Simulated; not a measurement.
# How the conductance of TaN/GaN/Mo changes with thickness, part 5 of 6

How fast does the current through TaN/GaN/Mo fall with each added layer? The lower electrode is TaN rock salt(001), the upper one Mo bcc(001); the barrier is GaN rock salt(001) (non-polar). In the first transport cell, after relaxation, the nearest pair of electrode and barrier is N–Ga at 2.14 Å, along the normal, at the lower face and Mo–N at 2.10 Å, along the normal, at the upper one. All share a net of side 3.125 Å, which strains the lower electrode by +0.0 %, the upper one by -0.8 % and the barrier by +3.5 %, against typed lattice constants near PBE's. The first steps treat the bulk electrodes alone.

PBE DFT, plane waves, PAW files (the session's first sound run).

So far, transmission at the Fermi level (a spin, zone mean): step 5 (the open system: T(E)) 0.00599; step 6 (39 atoms, atomic planes in the barrier 2, gap between the …) 0.0378; step 7 (41 atoms, atomic planes in the barrier 3, gap between the …) 0.0324. Also channels of the lower lead: step 5 1.94.

### Step 8. Conductance on a fine mesh, 43 atoms

Level of this step: PBE DFT, plane waves, PAW files; ballistic transmission by layer matching between semi-infinite leads.

System of this step: TaN/GaN/Mo. The cell holds 43 atoms: 16 N, 12 Ta, 4 Ga and 11 Mo. Its edges and angles: a = 3.125 Å, b = 3.125 Å, c = 64.593 Å, α = 90.0°, β = 90.0°, γ = 90.0°. Regions: left electrode, 24 atoms (12 N and 12 Ta); barrier, 8 atoms (4 N and 4 Ga); right electrode, 11 atoms (11 Mo). Vacuum lies along c.

Barrier layers are added or taken out in the middle, and the relaxed faces stay.

Contents of input.yaml:

```yaml
crystal:
  lattice:
    - [3.125, 0.0, 0.0]
    - [0.0, 3.125, 0.0]
    - [0.0, 0.0, 64.592904351]
  atoms:
    - { symbol: "N", position: [0.5, 0.5, 0.1083710366] }
    - { symbol: Ta, position: [0.0, 0.0, 0.1083710366] }
    - { symbol: "N", position: [0.0, 0.0, 0.1425702272] }
    - { symbol: Ta, position: [0.5, 0.5, 0.1425702272] }
    - { symbol: "N", position: [0.5, 0.5, 0.1767694178] }
    - { symbol: Ta, position: [0.0, 0.0, 0.1767694178] }
    - { symbol: "N", position: [0.0, 0.0, 0.2109686085] }
    - { symbol: Ta, position: [0.5, 0.5, 0.2109686085] }
    - { symbol: "N", position: [0.5, 0.5, 0.2451677991] }
    - { symbol: Ta, position: [0.0, 0.0, 0.2451677991] }
    - { symbol: "N", position: [0.0, 0.0, 0.2793669898] }
    - { symbol: Ta, position: [0.5, 0.5, 0.2793669898] }
    - { symbol: "N", position: [0.5, 0.5, 0.3135661804] }
    - { symbol: Ta, position: [0.0, 0.0, 0.3135661804] }
    - { symbol: "N", position: [0.0, 0.0, 0.347765371] }
    - { symbol: Ta, position: [0.5, 0.5, 0.347765371] }
    - { symbol: "N", position: [0.5, 0.5, 0.3819645617] }
    - { symbol: Ta, position: [0.0, 0.0, 0.3819645617] }
    - { symbol: "N", position: [0.0, 0.0, 0.4161637523] }
    - { symbol: Ta, position: [0.5, 0.5, 0.4161637523] }
    - { symbol: "N", position: [0.5, 0.5, 0.4503629429] }
    - { symbol: Ta, position: [0.0, 0.0, 0.4503629429] }
    - { symbol: "N", position: [0.0, 0.0, 0.4873994204] }
    - { symbol: Ta, position: [0.5, 0.5, 0.4837651976] }
    - { symbol: "N", position: [0.5, 0.5, 0.5183574425] }
    - { symbol: Ga, position: [0.0, 0.0, 0.5204965742] }
    - { symbol: "N", position: [0.0, 0.0, 0.5517412243] }
    - { symbol: Ga, position: [0.5, 0.5, 0.5523676671] }
    - { symbol: "N", position: [0.5, 0.5, 0.5841442256] }
    - { symbol: Ga, position: [0.0, 0.0, 0.5844019388] }
    - { symbol: "N", position: [0.0, 0.0, 0.6153751902] }
    - { symbol: Ga, position: [0.5, 0.5, 0.6183032067] }
    - { symbol: Mo, position: [0.0, 0.0, 0.6478191948] }
    - { symbol: Mo, position: [0.5, 0.5, 0.6697118107] }
    - { symbol: Mo, position: [0.0, 0.0, 0.6943692721] }
    - { symbol: Mo, position: [0.5, 0.5, 0.7190267335] }
    - { symbol: Mo, position: [0.0, 0.0, 0.7436841949] }
    - { symbol: Mo, position: [0.5, 0.5, 0.7683416563] }
    - { symbol: Mo, position: [0.0, 0.0, 0.7929991178] }
    - { symbol: Mo, position: [0.5, 0.5, 0.8176565792] }
    - { symbol: Mo, position: [0.0, 0.0, 0.8423140406] }
    - { symbol: Mo, position: [0.5, 0.5, 0.866971502] }
    - { symbol: Mo, position: [0.0, 0.0, 0.8916289634] }
kpoints:
  mp_grid: { grid: [10, 10, 1] }
scf:
  occupations: { method: fermi_dirac, width: 0.1 }
  max_iter: 150
hamiltonian:
  xc: pbe
output:
  transmission:
    kmesh: [26, 26]
    e_range: [-0.26, 0.27]
    de: 0.0375
    leads: [[10, 12], [37, 38]]
```

Command:

```console
$ dft run input.yaml --threads 4 --pin off --max-ram 10240MiB --backend cpu --events-out ev --progress --plain --runs-dir out
```

Numbers of over 12 decimals in the logs are rounded to 6 here.

The program printed:

```text
[...]
Crystal: 43 atoms, lattice volume = 630.790 Å³
Basis set: ecut = 420 eV, 12439 PW (Γ)
Bands: 266, of which v1, the nominal top of the filled ones, is band 221 counted from 1 (220 counted from 0)
Symmetry: 8 space group operations
[...]
k-points: 21 of 100
[...]
channels       : 1.828402e0 a spin
[...]
slowest decay  : 0.0025 /Å at (0.4231, 0.3846)
[...]
filled         : 15.3 meV under the level at which it is neutral
    channels       : 1.559172e0 a spin
[...]
slowest decay  : 0.0261 /Å at (0.5000, 0.1923)
  junction   : crystal 0 to crystal 1, 18.45 to 49.53 Å
    transmission   : 8.864260e-3 a spin
[...]
resistance     : 1.1207e-1 Ω µm² beyond half of each lead's own
[key lines of the parts left out:]
SCF converged after 11 iterations
Free energy (F): -194995.251365 eV
Fermi energy:    15.522574 eV
```

Elapsed: 10 min, on 4 threads of Arm Neoverse V1, shared host; peak memory 4.8 GiB; 33 min of CPU time.

One spin. Table of transmission, zone mean by energy, zero at the Fermi level:

```csv
energy (eV),"transmission, zone mean"
-0.260,0.00893
-0.223,0.0113
-0.185,0.0127
-0.147,0.0151
-0.110,0.0114
-0.072,0.0100
-0.035,0.00768
0.003,0.00886
0.040,0.0175
0.077,0.0158
0.115,0.0167
0.152,0.0165
0.190,0.0192
0.228,0.0159
0.265,0.00997
```

G = 8.9e12 S/m² (1/G = 0.113 Ω µm²), 0.37 times the step before of this kind. The largest error estimate is 68 %, from the leads' potential steps. In the worse lead the potential repeats within 28 meV, which the program flags as too much for a lead, so G carries that doubt.

### Step 9. Conductance, atomic planes in the barrier 5, gap between the electrodes 12.56 Å

System of this step: TaN/GaN/Mo. The cell holds 45 atoms: 17 N, 12 Ta, 5 Ga and 11 Mo. Cell: a = 3.125 Å, b = 3.125 Å, c = 66.674 Å, α = 90.0°, β = 90.0°, γ = 90.0°. Regions: left electrode, 24 atoms (12 N and 12 Ta); barrier, 10 atoms (5 N and 5 Ga); right electrode, 11 atoms (11 Mo). Vacuum lies along c.

Barrier layers are added or taken out in the middle, and the relaxed faces stay.

Contents of input.yaml:

```yaml
crystal:
  lattice:
    - [3.125, 0.0, 0.0]
    - [0.0, 3.125, 0.0]
    - [0.0, 0.0, 66.6739996573]
  atoms:
    - { symbol: "N", position: [0.5, 0.5, 0.1049884518] }
    - { symbol: Ta, position: [0.0, 0.0, 0.1049884518] }
    - { symbol: "N", position: [0.0, 0.0, 0.1381201832] }
    - { symbol: Ta, position: [0.5, 0.5, 0.1381201832] }
    - { symbol: "N", position: [0.5, 0.5, 0.1712519147] }
    - { symbol: Ta, position: [0.0, 0.0, 0.1712519147] }
    - { symbol: "N", position: [0.0, 0.0, 0.2043836461] }
    - { symbol: Ta, position: [0.5, 0.5, 0.2043836461] }
    - { symbol: "N", position: [0.5, 0.5, 0.2375153775] }
    - { symbol: Ta, position: [0.0, 0.0, 0.2375153775] }
    - { symbol: "N", position: [0.0, 0.0, 0.2706471089] }
    - { symbol: Ta, position: [0.5, 0.5, 0.2706471089] }
    - { symbol: "N", position: [0.5, 0.5, 0.3037788404] }
    - { symbol: Ta, position: [0.0, 0.0, 0.3037788404] }
    - { symbol: "N", position: [0.0, 0.0, 0.3369105718] }
    - { symbol: Ta, position: [0.5, 0.5, 0.3369105718] }
    - { symbol: "N", position: [0.5, 0.5, 0.3700423032] }
    - { symbol: Ta, position: [0.0, 0.0, 0.3700423032] }
    - { symbol: "N", position: [0.0, 0.0, 0.4031740346] }
    - { symbol: Ta, position: [0.5, 0.5, 0.4031740346] }
    - { symbol: "N", position: [0.5, 0.5, 0.436305766] }
    - { symbol: Ta, position: [0.0, 0.0, 0.436305766] }
    - { symbol: "N", position: [0.0, 0.0, 0.4721862241] }
    - { symbol: Ta, position: [0.5, 0.5, 0.4686654362] }
    - { symbol: "N", position: [0.5, 0.5, 0.5021779536] }
    - { symbol: Ga, position: [0.0, 0.0, 0.5042503165] }
    - { symbol: "N", position: [0.0, 0.0, 0.5345197275] }
    - { symbol: Ga, position: [0.5, 0.5, 0.5351266171] }
    - { symbol: "N", position: [0.5, 0.5, 0.5657327238] }
    - { symbol: Ga, position: [0.0, 0.0, 0.5663396134] }
    - { symbol: "N", position: [0.0, 0.0, 0.5971243303] }
    - { symbol: Ga, position: [0.5, 0.5, 0.5973739995] }
    - { symbol: "N", position: [0.5, 0.5, 0.627380483] }
    - { symbol: Ga, position: [0.0, 0.0, 0.6302171073] }
    - { symbol: Mo, position: [0.5, 0.5, 0.6588118129] }
    - { symbol: Mo, position: [0.0, 0.0, 0.6800210947] }
    - { symbol: Mo, position: [0.5, 0.5, 0.7039089229] }
    - { symbol: Mo, position: [0.0, 0.0, 0.727796751] }
    - { symbol: Mo, position: [0.5, 0.5, 0.7516845792] }
    - { symbol: Mo, position: [0.0, 0.0, 0.7755724074] }
    - { symbol: Mo, position: [0.5, 0.5, 0.7994602355] }
    - { symbol: Mo, position: [0.0, 0.0, 0.8233480637] }
    - { symbol: Mo, position: [0.5, 0.5, 0.8472358919] }
    - { symbol: Mo, position: [0.0, 0.0, 0.87112372] }
    - { symbol: Mo, position: [0.5, 0.5, 0.8950115482] }
kpoints:
  mp_grid: { grid: [10, 10, 1] }
scf:
  occupations: { method: fermi_dirac, width: 0.1 }
  max_iter: 150
hamiltonian:
  xc: pbe
output:
  transmission:
    kmesh: [26, 26]
    e_range: [-0.26, 0.27]
    de: 0.0375
    leads: [[10, 12], [39, 40]]
```

The program printed:

```text
[...]
Crystal: 45 atoms, lattice volume = 651.113 Å³
Basis set: ecut = 420 eV, 12847 PW (Γ)
Bands: 276, of which v1, the nominal top of the filled ones, is band 230 counted from 1 (229 counted from 0)
Symmetry: 8 space group operations
[...]
k-points: 21 of 100
[...]
channels       : 1.828402e0 a spin
[...]
slowest decay  : 0.0025 /Å at (0.4231, 0.3846)
[...]
filled         : 15.3 meV under the level at which it is neutral
    channels       : 1.559172e0 a spin
[...]
slowest decay  : 0.0261 /Å at (0.5000, 0.1923)
  junction   : crystal 0 to crystal 1, 18.45 to 51.61 Å
    transmission   : 1.423164e-2 a spin
[...]
resistance     : 9.8886e-2 Ω µm² beyond half of each lead's own
[key lines of the parts left out:]
SCF converged after 12 iterations
Free energy (F): -199162.190324 eV
Fermi energy:    15.441590 eV
```

Run time: 12 min. Hardware: 4 threads; peak memory 5.1 GiB.

One spin. Table of transmission, zone mean by energy, zero at the Fermi level:

```csv
energy (eV),"transmission, zone mean"
-0.260,0.0104
-0.223,0.00541
-0.185,0.00395
-0.147,0.00381
-0.110,0.00527
-0.072,0.00809
-0.035,0.0126
0.003,0.0142
0.040,0.0125
0.077,0.0141
0.115,0.00927
0.152,0.00609
0.190,0.00676
0.228,0.00535
0.265,0.00608
```

G = 1.0e13 S/m² (1/G = 0.0996 Ω µm²), 1.1 times the step before of this kind, a change inside the error estimates. The largest error estimate is 94 %, from the mesh across the current. In the worse lead the potential repeats within 28 meV, which the program flags as too much for a lead, so G carries that doubt.

### Step 10. Conductance on a fine mesh, atomic planes in the barrier 6, gap between the electrodes 14.64 Å

System of this step: TaN/GaN/Mo. The cell holds 47 atoms: 18 N, 12 Ta, 6 Ga and 11 Mo. Its edges and angles: a = 3.125 Å, b = 3.125 Å, c = 68.755 Å, α = 90.0°, β = 90.0°, γ = 90.0°. Regions: left electrode, 24 atoms (12 N and 12 Ta); barrier, 12 atoms (6 N and 6 Ga); right electrode, 11 atoms (11 Mo). Vacuum lies along c.

Barrier layers are added or taken out in the middle, and the relaxed faces stay.

Contents of input.yaml:

```yaml
crystal:
  lattice:
    - [3.125, 0.0, 0.0]
    - [0.0, 3.125, 0.0]
    - [0.0, 0.0, 68.7550949636]
  atoms:
    - { symbol: "N", position: [0.5, 0.5, 0.1018106368] }
    - { symbol: Ta, position: [0.0, 0.0, 0.1018106368] }
    - { symbol: "N", position: [0.0, 0.0, 0.1339395292] }
    - { symbol: Ta, position: [0.5, 0.5, 0.1339395292] }
    - { symbol: "N", position: [0.5, 0.5, 0.1660684216] }
    - { symbol: Ta, position: [0.0, 0.0, 0.1660684216] }
    - { symbol: "N", position: [0.0, 0.0, 0.198197314] }
    - { symbol: Ta, position: [0.5, 0.5, 0.198197314] }
    - { symbol: "N", position: [0.5, 0.5, 0.2303262065] }
    - { symbol: Ta, position: [0.0, 0.0, 0.2303262065] }
    - { symbol: "N", position: [0.0, 0.0, 0.2624550989] }
    - { symbol: Ta, position: [0.5, 0.5, 0.2624550989] }
    - { symbol: "N", position: [0.5, 0.5, 0.2945839913] }
    - { symbol: Ta, position: [0.0, 0.0, 0.2945839913] }
    - { symbol: "N", position: [0.0, 0.0, 0.3267128837] }
    - { symbol: Ta, position: [0.5, 0.5, 0.3267128837] }
    - { symbol: "N", position: [0.5, 0.5, 0.3588417762] }
    - { symbol: Ta, position: [0.0, 0.0, 0.3588417762] }
    - { symbol: "N", position: [0.0, 0.0, 0.3909706686] }
    - { symbol: Ta, position: [0.5, 0.5, 0.3909706686] }
    - { symbol: "N", position: [0.5, 0.5, 0.423099561] }
    - { symbol: Ta, position: [0.0, 0.0, 0.423099561] }
    - { symbol: "N", position: [0.0, 0.0, 0.4578939809] }
    - { symbol: Ta, position: [0.5, 0.5, 0.4544797611] }
    - { symbol: "N", position: [0.5, 0.5, 0.4869779137] }
    - { symbol: Ga, position: [0.0, 0.0, 0.4889875499] }
    - { symbol: "N", position: [0.0, 0.0, 0.5183407593] }
    - { symbol: Ga, position: [0.5, 0.5, 0.5189292794] }
    - { symbol: "N", position: [0.5, 0.5, 0.5486089933] }
    - { symbol: Ga, position: [0.0, 0.0, 0.5491975135] }
    - { symbol: "N", position: [0.0, 0.0, 0.5788772274] }
    - { symbol: Ga, position: [0.5, 0.5, 0.5794657475] }
    - { symbol: "N", position: [0.5, 0.5, 0.6093186654] }
    - { symbol: Ga, position: [0.0, 0.0, 0.6095607776] }
    - { symbol: "N", position: [0.0, 0.0, 0.6386590178] }
    - { symbol: Ga, position: [0.5, 0.5, 0.6414097824] }
    - { symbol: Mo, position: [0.0, 0.0, 0.6691389768] }
    - { symbol: Mo, position: [0.5, 0.5, 0.6897062911] }
    - { symbol: Mo, position: [0.0, 0.0, 0.7128710769] }
    - { symbol: Mo, position: [0.5, 0.5, 0.7360358627] }
    - { symbol: Mo, position: [0.0, 0.0, 0.7592006485] }
    - { symbol: Mo, position: [0.5, 0.5, 0.7823654343] }
    - { symbol: Mo, position: [0.0, 0.0, 0.8055302201] }
    - { symbol: Mo, position: [0.5, 0.5, 0.8286950059] }
    - { symbol: Mo, position: [0.0, 0.0, 0.8518597916] }
    - { symbol: Mo, position: [0.5, 0.5, 0.8750245774] }
    - { symbol: Mo, position: [0.0, 0.0, 0.8981893632] }
kpoints:
  mp_grid: { grid: [10, 10, 1] }
scf:
  occupations: { method: fermi_dirac, width: 0.1 }
  max_iter: 150
hamiltonian:
  xc: pbe
output:
  transmission:
    kmesh: [26, 26]
    e_range: [-0.26, 0.27]
    de: 0.0375
    leads: [[10, 12], [41, 42]]
```

The program printed:

```text
[...]
Crystal: 47 atoms, lattice volume = 671.436 Å³
Basis set: ecut = 420 eV, 13245 PW (Γ)
Bands: 287, of which v1, the nominal top of the filled ones, is band 239 counted from 1 (238 counted from 0)
Symmetry: 8 space group operations
[...]
k-points: 21 of 100
[...]
channels       : 1.828402e0 a spin
[...]
slowest decay  : 0.0025 /Å at (0.4231, 0.3846)
[...]
filled         : 15.4 meV under the level at which it is neutral
    channels       : 1.559172e0 a spin
[...]
slowest decay  : 0.0259 /Å at (0.5000, 0.1923)
  junction   : crystal 0 to crystal 1, 18.45 to 53.69 Å
    transmission   : 7.949481e-3 a spin
[...]
resistance     : 1.2141e-1 Ω µm² beyond half of each lead's own
[key lines of the parts left out:]
SCF converged after 12 iterations
Free energy (F): -203329.120845 eV
Fermi energy:    15.356036 eV
```

It took 12 min on 4 threads; peak memory 5.4 GiB; 39 min of CPU time.

One spin. Table of transmission, zone mean by energy, zero at the Fermi level:

```csv
energy (eV),"transmission, zone mean"
-0.260,0.00431
-0.223,0.00317
-0.185,0.00212
-0.147,0.00270
-0.110,0.00297
-0.072,0.00667
-0.035,0.0122
0.003,0.00795
0.040,0.0113
0.077,0.0183
0.115,0.00806
0.152,0.00680
0.190,0.00546
0.228,0.00541
0.265,0.00495
```

G = 8.2e12 S/m² (1/G = 0.122 Ω µm²), 0.82 times the step before of this kind, a change inside the error estimates. The largest error estimate is 85 %, from the leads' potential steps. In the worse lead the potential repeats within 28 meV, which the program flags as too much for a lead, so G carries that doubt.

### Step 11. Side by side

Times are for 4 threads of Arm Neoverse V1, shared host. Results by setting:

```csv
no.,gap between the electrodes (Å),junction conductance (S/m²),resistance-area product beyond the leads (Ω um²),time,memory (GiB)
1,6.32,2.54e13,0.03856,9 min,4.1
2,8.4,2.39e13,0.04108,9.3 min,4.5
3,10.48,8.86e12,0.1121,10 min,4.8
4,12.56,1.00e13,0.09889,12 min,5.1
5,14.64,8.19e12,0.1214,12 min,5.4
```

The runs together. Transmission, zone mean against energy, zero at the Fermi level:

```csv
energy (eV),6.32,8.4,10.48,12.56,14.64
-0.260,0.0410,0.0321,0.00893,0.0104,0.00431
-0.223,0.0338,0.0259,0.0113,0.00541,0.00317
-0.185,0.0342,0.0263,0.0127,0.00395,0.00212
-0.147,0.0375,0.0250,0.0151,0.00381,0.00270
-0.110,0.0292,0.0311,0.0114,0.00527,0.00297
-0.072,0.0304,0.0303,0.0100,0.00809,0.00667
-0.035,0.0318,0.0293,0.00768,0.0126,0.0122
0.003,0.0378,0.0324,0.00886,0.0142,0.00795
0.040,0.0273,0.0291,0.0175,0.0125,0.0113
0.077,0.0230,0.0248,0.0158,0.0141,0.0183
0.115,0.0271,0.0226,0.0167,0.00927,0.00806
0.152,0.0358,0.0248,0.0165,0.00609,0.00680
0.190,0.0497,0.0241,0.0192,0.00676,0.00546
0.228,0.0346,0.0221,0.0159,0.00535,0.00541
0.265,0.0353,0.0230,0.00997,0.00608,0.00495
```

### Step 12. Decay with thickness

This step: Fit of the logarithm of the conductance against the barrier's thickness, from PBE DFT, plane waves, PAW files.

No new run: the logarithm is fitted against the thickness.

Numbers from this step:

| Quantity | Value |
| --- | --- |
| decay constant of the conductance | 0.15 Å⁻¹ |
| r.m.s. misfit of ln G | 0.23 |

From the end points alone, β = ln(2.54e+13 / 8.19e+12) / 8.32 Å = 1.13 / 8.32 Å = 0.14 Å⁻¹. One end point carries an error estimate of 85 %; a factor of 1.9 on it would move β by 0.07 Å⁻¹.

[end of part 5 of 6]

[Logs are printed without paths, hosts, clocks, repeated set-up lines and the standing remarks that a program may print on its own settings, such as how far it seeks lower states.]

[Hosts, paths, dates, database ids (printed as entryN), source tags and the programs' standing remarks are cut or masked in the printed files.]
